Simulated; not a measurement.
Two G0W0 runs on ZrS2 (1T monolayer).

The cell holds 3 atoms: 1 Zr and 2 S. Cell: a = 3.611 Å, b = 3.611 Å, c = 28.900 Å, α = 90.0°, β = 90.0°, γ = 120.0°. Vacuum lies along c.

```
Zr S
1.0
     3.61101    0.00000    0.00000
    -1.80551    3.12723    0.00000
     0.00000    0.00000   28.90000
Zr S
1 2
Direct
  0.00000 0.00000 0.50000
  0.33333 0.66667 0.54972
  0.66667 0.33333 0.45028
```

The structure was relaxed with LDA. The runs that relaxed it are not among those shown. PAW set soft_2, made with PBE.

The first (start LDA, 3×3×1 mesh, 397 empty bands, screening to 66 eV; 1 × NVIDIA H100 80GB HBM3 (shared by 6 runs) with 3 threads of AMD EPYC 7R13 (Zen 3), shared host) gave, on its mesh: starting gap 1.09 eV, G0W0 gap 1.85 eV, mean of 1 + 4πα/V (set by the cell height) 4.48, 13 s.

**Question.** The second changes mesh from 3×3×1 to 6×6×1. What does it give?

It gave: starting gap 0.98 eV, G0W0 gap 2.08 eV, mean of 1 + 4πα/V (set by the cell height) 2.91, 21 s. The G0W0 gap moves by +0.23 eV, −0.11 eV from the start and +0.34 eV from the correction. Σc changes by −0.54 eV at the valence top and +0.58 eV at the conduction bottom, and Σx − Vxc between them by −0.77 eV.

Limits: not at the basis limit; coarse mesh for a sheet; no spin-orbit coupling.

[Paths, hosts, dates, memory and timing lines, banners, echoed tables and standing remarks are left out of the program output.]

[Logs are printed without paths, hosts, clocks, repeated set-up lines and the standing remarks that a program may print on its own settings, such as how far it seeks lower states.]

[Runs of the session that timed out or met a known fault of the program may be left out.]

[Cells called generated may have been cut or substituted from an entry of the Crystallography Open Database or the Materials Project.]

[Hosts, paths, dates, database ids (printed as entryN), source tags and the programs' standing remarks are cut or masked in the printed files.]
